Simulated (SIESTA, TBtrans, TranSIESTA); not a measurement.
# 2 Pb atoms in a Pt chain: electron transport, part 4 of 4

Aim: how much does the transmission of 2 Pb atoms in a Pt chain hang on the level of theory, and what does each level cost? The current runs along the third cell vector; the first and last atoms are layers of the leads.

SIESTA 5.4.2, TranSIESTA 5.4.2 and TBtrans 5.4.2; PBE, numerical atomic orbitals (DZP), PseudoDojo norm-conserving files converted to PSML; other levels are named step by step (the session's first sound run).

So far, transmission at the Fermi level: step 4 (transmission at zero bias, case PBE, DZP) 2.44; step 6 (T(E) at 0 V, case basis TZP) 2.45; step 8 (T(E) at 0 V, case basis SZ) 2.68; step 10 (transmission at zero bias, case two zetas on s and p semicore shells) 2.45; step 12 (transmission at zero bias, case basis DZ) 2.51.

### Step 14. Self-consistent junction, 0 V: weight = 0.3 and history = 16

This step: PBE, numerical atomic orbitals (DZP), PseudoDojo norm-conserving files converted to PSML; open system by non-equilibrium Green functions (TranSIESTA 5.4.2).

Changed here: weight 0.3, history 16. The mixing changes the road to self-consistency and should leave the result alone.

Contents of DEV.fdf:

```
SystemLabel DEV
NumberOfAtoms 14
NumberOfSpecies 2
%block ChemicalSpeciesLabel
  1 78 Pt
  2 82 Pb
%endblock ChemicalSpeciesLabel
LatticeConstant 1.0 Ang
%block LatticeVectors
  9.000000 0.000000 0.000000
  0.000000 9.000000 0.000000
  0.000000 0.000000 34.591000
%endblock LatticeVectors
AtomicCoordinatesFormat Ang
%block AtomicCoordinatesAndAtomicSpecies
  4.500000 4.500000 1.200000 1
  4.500000 4.500000 3.600000 1
  4.500000 4.500000 6.000000 1
  4.500000 4.500000 8.400000 1
  4.500000 4.500000 10.800000 1
  4.500000 4.500000 13.200000 1
  4.500000 4.500000 15.845500 2
  4.500000 4.500000 18.745500 2
  4.500000 4.500000 21.391000 1
  4.500000 4.500000 23.791000 1
  4.500000 4.500000 26.191000 1
  4.500000 4.500000 28.591000 1
  4.500000 4.500000 30.991000 1
  4.500000 4.500000 33.391000 1
%endblock AtomicCoordinatesAndAtomicSpecies
XC.Functional GGA
XC.Authors PBE
PAO.BasisSize DZP
PAO.EnergyShift 0.01 Ry
PAO.SplitNorm 0.15
Mesh.Cutoff 300 Ry
ElectronicTemperature 300 K
Spin non-polarized
MaxSCFIterations 200
SCF.MustConverge true
SCF.DM.Tolerance 0.002
SCF.H.Tolerance 0.03 eV
TS.SCF.DM.Tolerance 0.0001
TS.SCF.H.Tolerance 2.205e-04 Ry
SCF.Mixer.Method Pulay
SCF.Mixer.Weight 0.3
SCF.Mixer.History 16
WriteMullikenPop 1
%block kgrid.MonkhorstPack
  1 0 0 0.0
  0 1 0 0.0
  0 0 5 0.0
%endblock kgrid.MonkhorstPack
%block TS.Elecs
  Left
  Right
%endblock TS.Elecs
%block TS.Elec.Left
  HS ELEC.TSHS
  chemical-potential Left
  semi-inf-direction -A3
  electrode-position 1
  bulk true
  Eta 0.0001 eV
  Out-of-core true
  tbt.Out-of-core false
%endblock TS.Elec.Left
%block TS.Elec.Right
  HS ELEC.TSHS
  chemical-potential Right
  semi-inf-direction +A3
  electrode-position end -1
  bulk true
  Eta 0.0001 eV
  Out-of-core true
  tbt.Out-of-core false
%endblock TS.Elec.Right
%block TS.ChemPots
  Left
  Right
%endblock TS.ChemPots
%block TS.ChemPot.Left
  mu V/2
  contour.eq
    begin
      C-Left
      T-Left
    end
%endblock TS.ChemPot.Left
%block TS.Contour.C-Left
  part circle
  from -120.0 eV + V/2 to -10 kT + V/2
  points 40
  method g-legendre
%endblock TS.Contour.C-Left
%block TS.Contour.T-Left
  part tail
  from prev to inf
  points 10
  method g-fermi
%endblock TS.Contour.T-Left
%block TS.ChemPot.Right
  mu -V/2
  contour.eq
    begin
      C-Right
      T-Right
    end
%endblock TS.ChemPot.Right
%block TS.Contour.C-Right
  part circle
  from -120.0 eV - V/2 to -10 kT - V/2
  points 40
  method g-legendre
%endblock TS.Contour.C-Right
%block TS.Contour.T-Right
  part tail
  from prev to inf
  points 10
  method g-fermi
%endblock TS.Contour.T-Right
TS.Elecs.Neglect.Principal true
TS.Contours.Eq.Pole 2.5 eV
%block TS.Contours.nEq
  neq
%endblock TS.Contours.nEq
%block TS.Contour.nEq.neq
  part line
  from -|V|/2 - 5 kT to |V|/2 + 5 kT
  delta 0.02 eV
  method mid-rule
%endblock TS.Contour.nEq.neq
SaveElectrostaticPotential true
DM.UseSaveDM true
SolutionMethod transiesta
TS.Voltage 0 eV
TS.SCF.dQ.Converge false
TS.Contours.nEq.Eta 0.005 eV
```

On the command line:

```console
$ OMP_NUM_THREADS=1 mpirun -n 2 siesta DEV.fdf > dzp.v0.scf0.out
```

Output:

```text
[...]
initatomlists: Number of atoms, orbitals, and projectors:     14   264   420
siesta: k-grid: Number of k-points = 3
ts: Voltage                                         =    0.0000 Volts
Attempting to read DM, EDM from TSDE file... Failed...
Attempting to read DM from file... Failed...
InitMesh: MESH = 96 x 96 x 384 = 3538944
[...]
iscf     Eharris(eV)        E_KS(eV)     FreeEng(eV)     dDmax    Ef(eV) dHmax(eV)
[...]
ts-scf:    9   -56281.469956   -56281.473482   -56281.473482  0.000152 -5.184334  0.001354
[...]
ts-q:    99.201    71.266     0.764    71.266     0.764  0.828E-02
ts-scf:   12   -56281.477758   -56281.478431   -56281.478431  0.000029 -5.184334  0.002071
[...]
SCF Convergence by DM+H criterion
max |DM_out - DM_in|         :     0.0000289114
max |H_out - H_in|      (eV) :     0.0020706188
     Q(TS) - Q(dev)          :     0.0082765792
SCF cycle converged after 12 iterations
Total charge                  [Q]  :    244.00828
Excess charge                [dQ]  :  8.27658E-03
siesta:         Total =  -46412.428960
siesta:         Fermi =      -5.184334
dhscf: Vacuum level (max, mean) =    0.153223   -0.131131 eV
Job completed
```

Run time: 50 s. Hardware: 2 MPI ranks of Arm Neoverse V2, shared host; peak memory 0.84 GiB.

The open region is not held to a fixed charge; it ends 0.0083 electron over neutrality, which is small. The largest force on an atom between the electrode layers and over 3 Å from them is 1.3 eV/Å, so this geometry lies well off its minimum at this level.

### Step 15. T(E) at 0 V: weight = 0.3 and history = 16

This step: PBE, numerical atomic orbitals (DZP), PseudoDojo norm-conserving files converted to PSML; open system by non-equilibrium Green functions (TBtrans 5.4.2).

Contents of TBT.fdf:

```
TS.Voltage 0 eV
%block TBT.k
  1 0 0 0.0
  0 1 0 0.0
  0 0 1 0.0
%endblock TBT.k
%block TBT.Contour.line
  from -2.0125 eV to 2.0125 eV
  delta 0.025 eV
  method mid-rule
%endblock TBT.Contour.line
TBT.T.Bulk true
TBT.DOS.Gf true
TBT.T.Eig 3
TBT.Elecs.Eta 0.0001 eV
TBT.DOS.A true
TBT.Current.Orb true
%include DEV.fdf
```

On the command line:

```console
$ OMP_NUM_THREADS=1 mpirun -n 2 tbtrans TBT.fdf > dzp.v0.tbt0.out
```

Output:

```text
[set-up: chosen lines alone; mixer, timer, moment and ruler lines and repeats of a warning are left out throughout]
                           *  WELCOME TO TBtrans  *
reinit: Reading from file TBT.fdf
reinit: System Label: DEV
tbt: Number of transport k-points = 1
tbt: Electronic temperature (reference)             =  300.0000 K
tbt: No applied bias
tbt:           >> Electrodes <<
tbt: >> Left
tbt:   Chemical shift                               =    0.000000 eV
tbt:   Electronic temperature                       =  300.000000 K
[...]
tbt:   Chemical shift                               =    0.000000 eV
tbt:   Electronic temperature                       =  300.000000 K
tbt:   Electrode self-energy imaginary Eta          =  0.1000E-03 eV
ts:              >> TBtrans contour <<
 Left principal cell is perfect!
 Right principal cell is perfect!
Region (6): [A]-device
  [ 5 -- 10 ]
  [ 1 -- 4 ]
  [ 5 -- 7 ]
  [ 11 -- 14 ]
  [ 8 -- 10 ]
Region (4): [TRI] device region
tbt: [memory] sum of electrode and sparse: 1.170 MB
tbt: Estimated file size of DEV.TBT.nc: 5.292 MB
[...]
Currents (ensure entire Fermi function window):
Left -> Right, V [V] / I [A]:  0.00000     V /  0.00000     A
Left -> Right, V [V] / P [W]:  0.00000     V /  0.00000     W
```

Elapsed: 4.2 s, on 2 MPI ranks; peak memory 0.21 GiB.

One spin. Table of transmission by energy, zero at the Fermi level:

```
energy (eV)  transmission
     -2.000         0.932
     -1.800         0.988
     -1.600          1.03
     -1.400          1.03
     -1.200          1.04
     -1.000          1.07
     -0.800          1.15
     -0.600          1.32
     -0.400          1.60
     -0.200          2.01
      0.000          2.44
      0.200          2.77
      0.400          2.90
      0.425          2.90
      0.600          2.74
      0.800         0.901
      1.000         0.905
      1.200         0.909
      1.400         0.915
      1.600         0.921
      1.800         0.929
      2.000         0.938
```

The conductance is 2.44 G0, within 0.5 % of that of the case PBE, DZP. The largest eigenchannels at the Fermi level pass 0.91, 0.77 and 0.77. By hand: Mott's formula S = −(π²k²T/3e) d ln T/dE has the factor 7.33 µV/K × eV at 300 K; T(−0.05 eV) = 2.338 and T(+0.05 eV) = 2.537 give a slope of 0.815 per eV and S ≈ -5.97 µV/K, against -5.92 from the full integral.

### Step 16. Summary of results

```yaml
conductance_pbe_dzp: 2.44 G₀
conductance_basis_tzp: 2.45 G₀
conductance_basis_sz: 2.68 G₀
conductance_two_zetas_on_s_and_p_semicore_shells: 2.45 G₀
conductance_basis_dz: 2.51 G₀
conductance_weight_0p3_history_16: 2.44 G₀
```

**Reading.** The conductance is 2.44 G0 by PBE, DZP and spans 2.44 (PBE, DZP) to 2.68 G0 (basis SZ) over the 5 levels of the ladder counted here; side tests aren't counted. So the choice hardly matters here. In the case PBE, DZP the junction passes 61 % of what the lead's channels allow. Among rungs that give a conductance the cost spans 1.3 to 2.4 core-minutes on shared hosts, where costs within about 30 % count as alike and the number of cycles enters too; among the ladder's rungs the cheapest within 10 % of the conductance by PBE, DZP is basis SZ or basis DZ, a match at the Fermi level that need not hold over the whole curve. The geometry stands as built, unrelaxed; at zero bias the first case bears forces up to 1.3 eV/Å on atoms away from the electrode layers. No spin polarisation was allowed, although thin structures of Pt can carry moments. The leads are evenly spaced chains of single atoms, an idealisation: real ones can dimerise or buckle, and some carry moments. Spin-orbit coupling is left out. Of the session's 19 records, 5 are not shown: repeated electrode runs and relaxations, cycles of the same form as earlier ones, some side tests of settings, or summaries that rest on unsound runs.

[Logs are printed without paths, hosts, clocks, repeated set-up lines and the standing remarks that a program may print on its own settings, such as how far it seeks lower states.]

[Hosts, paths, dates, database ids (printed as entryN), source tags and the programs' standing remarks are cut or masked in the printed files.]

[The hand estimate by Mott's formula is printed only where it lies within 25 % of the full integral.]
